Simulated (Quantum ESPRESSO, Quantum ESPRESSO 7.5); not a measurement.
# 1T-BiTeI, 2 layers, AA stacking: a series in the field along the normal

Aim: how the results for 1T-BiTeI, 2 layers, AA stacking change with the field along the normal.

Calculated with Quantum ESPRESSO 7.5; plane-wave DFT, PBE, GBRV ultrasoft pseudopotentials (geometry by pw.x at PBE-D3(BJ), GBRV ultrasoft).

## (1) Set-up

The cell holds 6 atoms: 2 I, 2 Bi and 2 Te. Cell: a = 4.377 Å, b = 4.377 Å, c = 26.651 Å, α = 90.0°, β = 90.0°, γ = 120.0°. It derives from BiTeI. Vacuum lies along c.

Coordinates:

```cif
data_structure
_symmetry_space_group_name_H-M 'P 1'
_symmetry_Int_Tables_number 1
_cell_length_a 4.3772
_cell_length_b 4.3772
_cell_length_c 26.6513
_cell_angle_alpha 90.000
_cell_angle_beta 90.000
_cell_angle_gamma 120.000
_cell_volume 442.23
loop_
_atom_site_label
_atom_site_type_symbol
_atom_site_fract_x
_atom_site_fract_y
_atom_site_fract_z
_atom_site_occupancy
I1 I 0.66667 0.33333 0.31893 1
Bi2 Bi 0.00000 0.00000 0.38216 1
Te3 Te 0.33333 0.66667 0.43997 1
I4 I 0.66667 0.33333 0.56003 1
Bi5 Bi 0.00000 0.00000 0.62326 1
Te6 Te 0.33333 0.66667 0.68107 1
```

Set-up: Cell and atoms are relaxed without a field with a D3(BJ) correction and then held. Sawtooth field with dipole correction, 17 Å of vacuum in the starting cell, Fermi-Dirac smearing of 0.002 Ry; bands along a path at each field.

Members -0.05, 0.1, -0.1, 0.2, -0.2, 0.3 and -0.3 took the same steps and show in the table alone.

This sheet is a model structure: its symmetry is held, and its stability is not tested here.

## (2) Relaxing cell and ions of the reference

What the set-up leaves free in this member is relaxed.

Contents of ref.relax.in:

```
&control
  prefix = 'ref.relax'
  outdir = './out'
  pseudo_dir = './pseudo'
  nstep = 80
  forc_conv_thr = 0.0004
  calculation = 'vc-relax'
  etot_conv_thr = 1e-06
/
&system
  ibrav = 0
  nat = 6
  ntyp = 3
  ecutwfc = 50
  ecutrho = 250
  vdw_corr = 'grimme-d3'
  dftd3_version = 4
  occupations = 'smearing'
  smearing = 'fd'
  degauss = 0.004
/
&electrons
  conv_thr = 1e-09
  mixing_beta = 0.4
  electron_maxstep = 120
  mixing_mode = 'plain'
/
&ions
/
&cell
  cell_dofree = '2Dxy'
  press_conv_thr = 0.3
/
ATOMIC_SPECIES
  I   126.9045  i_pbe_v1.uspp.F.UPF
  Bi  208.9804  bi_pbe_v1.uspp.F.UPF
  Te  127.6000  te_pbe_v1.uspp.F.UPF
CELL_PARAMETERS angstrom
  4.37725000000000 0.00000000000000 0.00000000000000
  -2.18862500000000 3.79080969871543 0.00000000000000
  0.00000000000000 0.00000000000000 26.65129627712578
ATOMIC_POSITIONS crystal
  I   0.666666666700 0.333333333300 0.318933830145
  Bi  0.000000000000 0.000000000000 0.382160119667
  Te  0.333333333300 0.666666666700 0.439965396679
  I   0.666666666700 0.333333333300 0.560034603321
  Bi  0.000000000000 0.000000000000 0.623260892843
  Te  0.333333333300 0.666666666700 0.681066169855
K_POINTS automatic
  6 6 1 0 0 0
```

Command:

```console
$ OMP_NUM_THREADS=1 mpirun -n 4 pw.x -nk 2 -in ref.relax.in > ref.relax.out
```

What it wrote:

```text
Program PWSCF v.7.5 starts
[citation notice left out]

     Parallel version (MPI & OpenMP), running on       4 processor cores
     Number of MPI processes:                 4
     Threads/MPI process:                     1

     MPI processes distributed on     1 nodes
[...]
Current dimensions of program PWSCF are:
     Max number of different atomic species (ntypx) = 10
     Max number of k-points (npk) =  40000
     Max angular momentum in pseudopotentials (lmaxx) =  4
     Message from routine setup:
     using ibrav=0 with symmetry is DISCOURAGED, use correct ibrav instead

     K-points division:     npool     =       2
     R & G space division:  proc/nbgrp/npool/nimage =       2
     Subspace diagonalization in iterative solution of the eigenvalue problem:
     a serial algorithm will be used

     Parallelization info
     --------------------
     sticks:   dense  smooth     PW     G-vecs:    dense   smooth      PW
     Min         581     477    132                99505    71384   10890
     Max         584     478    133                99516    71385   10891
     Sum        1165     955    265               199021   142769   21781

     Using Slab Decomposition

     bravais-lattice index     =            0
     lattice parameter (alat)  =       8.2718  a.u.
     unit-cell volume          =    2984.3398 (a.u.)^3
     number of atoms/cell      =            6
     number of atomic types    =            3
     number of electrons       =        56.00
     number of Kohn-Sham states=           34
     kinetic-energy cutoff     =      50.0000  Ry
     charge density cutoff     =     250.0000  Ry
     scf convergence threshold =      1.0E-09
     mixing beta               =       0.4000
     number of iterations used =            8  plain     mixing
     energy convergence thresh.=      1.0E-06
     force convergence thresh. =      4.0E-04
     press convergence thresh. =      3.0E-01
     Exchange-correlation= SLA  PW   PBE  PBE
                           (   1   4   3   4   0   0   0)
     nstep                     =           80

     celldm(1)=   8.271804  celldm(2)=   0.000000  celldm(3)=   0.000000
     celldm(4)=   0.000000  celldm(5)=   0.000000  celldm(6)=   0.000000

     crystal axes: (cart. coord. in units of alat)
               a(1) = (   1.000000   0.000000   0.000000 )
               a(2) = (  -0.500000   0.866025   0.000000 )
               a(3) = (   0.000000   0.000000   6.088594 )

     reciprocal axes: (cart. coord. in units 2 pi/alat)
               b(1) = (  1.000000  0.577350 -0.000000 )
               b(2) = (  0.000000  1.154701  0.000000 )
               b(3) = (  0.000000 -0.000000  0.164242 )

     PseudoPot. # 1 for I  read from file:
     ./pseudo/i_pbe_v1.uspp.F.UPF
     Pseudo is Ultrasoft + core correction, Zval =  7.0
     Generated by new atomic code, or converted to UPF format
     Using radial grid of  893 points,  6 beta functions with:
                l(1) =   0
                l(2) =   0
                l(3) =   1
                l(4) =   1
                l(5) =   2
                l(6) =   2
     Q(r) pseudized with  8 coefficients,  rinner =    1.500   1.500   1.500
                                                       1.500   1.500

     PseudoPot. # 2 for Bi read from file:
     ./pseudo/bi_pbe_v1.uspp.F.UPF
     Pseudo is Ultrasoft + core correction, Zval = 15.0
     Generated by new atomic code, or converted to UPF format
     Using radial grid of  899 points,  6 beta functions with:
                l(1) =   0
                l(2) =   0
                l(3) =   1
                l(4) =   1
                l(5) =   2
                l(6) =   2
     Q(r) pseudized with  6 coefficients,  rinner =    1.000   1.000   1.000
                                                       1.000   1.000

     PseudoPot. # 3 for Te read from file:
     ./pseudo/te_pbe_v1.uspp.F.UPF
     Pseudo is Ultrasoft + core correction, Zval =  6.0
     Generated by new atomic code, or converted to UPF format
     Using radial grid of  891 points,  5 beta functions with:
                l(1) =   0
                l(2) =   0
                l(3) =   1
                l(4) =   1
                l(5) =   2
     Q(r) pseudized with  6 coefficients,  rinner =    1.800   1.800   1.800
                                                       1.800   1.800

     atomic species   valence    mass     pseudopotential
     I                 7.00   126.90450     I ( 1.00)
     Bi               15.00   208.98040     Bi( 1.00)
     Te                6.00   127.60000     Te( 1.00)

      6 Sym. Ops. (no inversion) found

   Cartesian axes

     site n.     atom                  positions (alat units)
         1        I      tau(   1) = (   0.5000000   0.2886751   1.9418585  )
         2        Bi     tau(   2) = (   0.0000000   0.0000000   2.3268177  )
         3        Te     tau(   3) = (  -0.0000000   0.5773503   2.6787705  )
         4        I      tau(   4) = (   0.5000000   0.2886751   3.4098231  )
         5        Bi     tau(   5) = (   0.0000000   0.0000000   3.7947823  )
         6        Te     tau(   6) = (  -0.0000000   0.5773503   4.1467351  )

     --------------------------------------------
     DFT-D3 Dispersion Correction (3-body terms):
     --------------------------------------------
       Reference C6 values for interpolation:

         atom   Coordination number   C6
         Te         0.000           851.07
         Te         0.981           850.20
         Te         1.964           837.16
         I          0.000           703.93
         I          0.997           717.00
         Bi         0.000          1235.06
         Bi         0.982          1188.09
         Bi         1.966          1132.10
         Bi         2.950          1067.76

       Values used:

         atom   Coordination number  R0_AB[au]  C6      C8
         I          3.296            3.532    717.00  65856.01
         Bi         6.056            3.890   1067.76 147315.96
         Te         3.329            3.676    837.16  84978.06
         I          3.512            3.532    717.00  65856.01
         Bi         6.049            3.890   1067.76 147315.96
         Te         3.120            3.676    837.16  84978.06

         Molecular C6 ( Ry / a.u.^6 ) =     31222.97

     number of k points=     7  Fermi-Dirac smearing, width (Ry)=  0.0040
                       cart. coord. in units 2pi/alat
        k(    1) = (   0.0000000   0.0000000   0.0000000), wk =   0.0555556
        k(    2) = (   0.0000000   0.1924501   0.0000000), wk =   0.3333333
[...]
atom    3 type  3   force =     0.00000000    0.00000000    0.03231732
     atom    4 type  1   force =     0.00000000    0.00000000   -0.04413547
     atom    5 type  2   force =     0.00000000    0.00000000    0.01207817
     atom    6 type  3   force =    -0.00000000   -0.00000000    0.03244013

     Total force =     0.080025     Total SCF correction =     0.000064

     Computing stress (Cartesian axis) and pressure

     negative rho (up, down):  8.679E-02 0.000E+00
          total   stress  (Ry/bohr**3)                   (kbar)     P=       16.92
   0.00009053   0.00000000  -0.00000000           13.32        0.00       -0.00
  -0.00000000   0.00009053  -0.00000000           -0.00       13.32       -0.00
   0.00000000   0.00000000   0.00016400            0.00        0.00       24.13

     Energy error            =      1.6E-02 Ry
     Gradient error          =      4.5E-02 Ry/Bohr
     Cell gradient error     =      1.3E+01 kbar

     number of scf cycles    =   3
     number of bfgs steps    =   2

     enthalpy           old  =    -555.1016341438 Ry
     enthalpy           new  =    -555.1180245372 Ry

     CASE: enthalpy          _new < enthalpy          _old

     new trust radius        =       0.1204293540 bohr
     new conv_thr            =       0.0000000010 Ry

     new unit-cell volume =   3079.39945 a.u.^3 (   456.31992 Ang^3 )
     density =      3.37322 g/cm^3

CELL_PARAMETERS (angstrom)
   4.446417402  -0.000000000   0.000000000
  -2.223208701   3.850710426   0.000000000
   0.000000000   0.000000000  26.651296277

ATOMIC_POSITIONS (crystal)
I                0.6666666667        0.3333333333        0.3134992941
Bi              -0.0000000000       -0.0000000000        0.3837245784
Te               0.3333333333        0.6666666667        0.4438562061
I                0.6666666667        0.3333333333        0.5546874920
Bi               0.0000000000        0.0000000000        0.6247172635
Te               0.3333333333        0.6666666667        0.6849361784

[...]
NEW-OLD atomic charge density approx. for the potential
     New effective cutoffs (rho, wfc):  249.33   49.89

     Check: negative core charge=   -0.000002

     negative rho (up, down):  8.685E-02 0.000E+00

     total cpu time spent up to now is      139.3 secs

     per-process dynamical memory:   119.5 Mb

[...]
!    total energy              =    -555.13376558 Ry
[...]
Total force =     0.046891     Total SCF correction =     0.000056
[...]
number of bfgs steps    =   3
[...]
new trust radius        =       0.1512707531 bohr
[...]
!    total energy              =    -555.14144369 Ry
[...]
Total force =     0.011778     Total SCF correction =     0.000013
[...]
number of bfgs steps    =   4
[...]
new trust radius        =       0.0316641553 bohr
[...]
!    total energy              =    -555.14184668 Ry
[...]
Total force =     0.006623     Total SCF correction =     0.000012
[...]
number of bfgs steps    =   5
[...]
new trust radius        =       0.0333725704 bohr
[...]
!    total energy              =    -555.14226886 Ry
[...]
Total force =     0.004226     Total SCF correction =     0.000047
[...]
number of bfgs steps    =   6
[...]
new trust radius        =       0.0367098274 bohr
[...]
!    total energy              =    -555.14283912 Ry
[...]
Total force =     0.005760     Total SCF correction =     0.000037
[...]
number of bfgs steps    =   7
[...]
new trust radius        =       0.0550647412 bohr
[...]
!    total energy              =    -555.14368133 Ry
[...]
Total force =     0.009091     Total SCF correction =     0.000007
[...]
number of bfgs steps    =   8
[...]
new trust radius        =       0.0825971117 bohr
[...]
number of bfgs steps    =  18
[...]
new trust radius        =       0.1101771661 bohr
[...]
!    total energy              =    -555.14737238 Ry
[...]
Total force =     0.011164     Total SCF correction =     0.000044
[...]
number of bfgs steps    =  19
[...]
new trust radius        =       0.0589351917 bohr
[...]
Self-consistent Calculation

     iteration #  1     ecut=    50.00 Ry     beta= 0.40
     Davidson diagonalization with overlap
     ethr =  1.00E-06,  avg # of iterations =  8.0

     negative rho (up, down):  7.952E-02 0.000E+00

     total cpu time spent up to now is      948.3 secs

     total energy              =    -555.13980832 Ry
     estimated scf accuracy    <       0.01454573 Ry

[...]
iteration # 12     ecut=    50.00 Ry     beta= 0.40
[...]
negative rho (up, down):  7.948E-02 0.000E+00

[...]
End of self-consistent calculation

          k = 0.0000 0.0000 0.0000 ( 17849 PWs)   bands (ev):

   -22.6817 -22.6817 -22.6742 -22.6690 -22.6690 -22.3124 -22.3124 -22.3096
   -22.3028 -22.3028 -12.8314 -12.4426 -11.4859 -11.0497  -8.3019  -7.8860
    -2.2922  -1.4883  -1.2206  -1.2206  -0.8151  -0.8151  -0.7129  -0.5520
    -0.5520  -0.1774  -0.1774   0.1099   1.5503   1.9053   2.0986   2.0986
     2.4863   2.4863

          k =-0.0000 0.1938 0.0000 ( 17816 PWs)   bands (ev):

   -22.6831 -22.6780 -22.6723 -22.6709 -22.6693 -22.3143 -22.3091 -22.3074
   -22.3045 -22.3028 -12.6411 -12.2468 -11.3624 -10.9386  -8.4722  -8.0906
    -2.7056  -2.1353  -2.0383  -1.6224  -1.5650  -1.3468  -1.2328  -0.6428
    -0.6305  -0.2286  -0.2221   0.2015   1.8472   2.3562   2.4529   2.6813
     2.8526   3.1076

          k =-0.0000 0.3877 0.0000 ( 17832 PWs)   bands (ev):

   -22.6873 -22.6752 -22.6728 -22.6679 -22.6667 -22.3193 -22.3085 -22.3062
   -22.3013 -22.2990 -12.1727 -11.7588 -11.0506 -10.6678  -9.0346  -8.6895
    -3.6461  -3.2217  -2.7249  -2.1829  -2.1450  -1.8040  -1.5113  -1.0799
    -0.8704  -0.7113  -0.4034  -0.3240   2.0784   2.6430   2.8263   2.9796
     3.2932   3.7119

          k = 0.0000-0.5815 0.0000 ( 17834 PWs)   bands (ev):

   -22.6898 -22.6767 -22.6724 -22.6650 -22.6641 -22.3221 -22.3098 -22.3064
   -22.2987 -22.2955 -11.8690 -11.4333 -10.7915 -10.4458  -9.5199  -9.1804
    -4.0502  -3.5986  -2.8965  -2.4054  -2.2917  -2.0295  -1.7756  -1.2522
    -0.9812  -0.9533  -0.4994  -0.4222   2.0729   2.6723   2.7737   2.8924
     3.4070   3.7220

          k = 0.1679 0.2908 0.0000 ( 17843 PWs)   bands (ev):

   -22.6843 -22.6757 -22.6734 -22.6705 -22.6670 -22.3161 -22.3084 -22.3062
   -22.3049 -22.2997 -12.3071 -11.9001 -11.1393 -10.7421  -8.8519  -8.5030
    -3.1623  -3.0439  -2.6182  -2.5086  -2.0706  -1.6828  -1.3214  -1.2453
    -0.8774  -0.4801  -0.3326   0.0811   2.2736   2.5384   2.9046   2.9577
     3.4026   3.4884

          k = 0.1679 0.4846 0.0000 ( 17804 PWs)   bands (ev):

   -22.6861 -22.6750 -22.6743 -22.6682 -22.6643 -22.3187 -22.3085 -22.3072
   -22.3010 -22.2971 -11.8906 -11.4582 -10.7652 -10.4118  -9.5045  -9.1716
    -3.8064  -3.3631  -3.1963  -2.7361  -2.6404  -2.2449  -1.6841  -1.3233
    -1.0406  -0.7917  -0.5465  -0.2109   2.4700   2.7132   3.0092   3.2378
     3.4143   3.7799

[...]
the Fermi energy is     0.9275 ev

!    total energy              =    -555.14756957 Ry
     estimated scf accuracy    <          1.5E-10 Ry
     smearing contrib. (-TS)   =      -0.00000007 Ry
     internal energy E=F+TS    =    -55
[key lines of the parts left out:]
convergence has been achieved in  13 iterations
```

Elapsed: 22 min, on 4 MPI ranks of Arm Neoverse V1, shared host; peak memory 1.2 GiB.

Relaxation path (22 of 28):

```
step  energy less that of the first step (eV)  largest force (eV/Å)  volume (Å³)
   1                                   0.0000                1.8766       442.23
   2                                  -0.2700                1.5201       446.43
   4                                  -0.7071                0.6983       456.32
   5                                  -0.8116                0.2056       462.36
   6                                  -0.8171                0.1249       462.63
   7                                  -0.8228                0.0583       461.69
   9                                  -0.8420                0.1533       454.86
  10                                  -0.8540                0.1954       448.10
  11                                  -0.8608                0.1907       441.79
  13                                  -0.8650                0.0880       439.95
  14                                  -0.8666                0.1143       440.08
  15                                  -0.8686                0.1546       440.14
  16                                  -0.8713                0.1888       440.06
  18                                  -0.8803                0.2300       439.11
  19                                  -0.8868                0.2102       437.98
  20                                  -0.8923                0.1521       436.58
  22                                  -0.8960                0.0364       435.73
  23                                  -0.8961                0.0238       435.84
  24                                  -0.8962                0.0190       435.90
  25                                  -0.8962                0.0146       435.91
  27                                  -0.8963                0.0019       435.88
  28                                  -0.8962                0.0020       435.88
```

```
cell as run  before  after  change
      a (Å)   4.377  4.346  -0.7 %
      b (Å)   4.377  4.346  -0.7 %
```

The atoms that moved most (Å, along periodic axes as changes of fractional coordinates times the final cell, across vacuum about the mean position):

```
atom     dx     dy      dz  length
  I1  0.000  0.000  -0.551   0.551
 Te6  0.000  0.000   0.478   0.478
 Bi5  0.000  0.000   0.293   0.293
 Bi2  0.000  0.000  -0.150   0.150
  I4  0.000  0.000  -0.108   0.108
 Te3  0.000  0.000   0.037   0.037
```

 The last row is no step: it is a fresh SCF in the final cell with a new plane-wave basis, +0 meV from the row before.

Read from the output:

| Item | Value |
| --- | --- |
| free energy | -7553.1688 eV |
| Fermi energy | 0.9158 eV |

[end of part 1 of 4]

[Logs are printed without paths, hosts, clocks, repeated set-up lines and the standing remarks that a program may print on its own settings, such as how far it seeks lower states.]

[Hosts, paths, dates, database ids (printed as entryN), source tags and the programs' standing remarks are cut or masked in the printed files.]

[Maps of the electrostatic potential energy from the unnamed code leave out the sawtooth potential of an applied field or a dipole correction, so their vacuum need not be flat; planar profiles and work functions include it.]
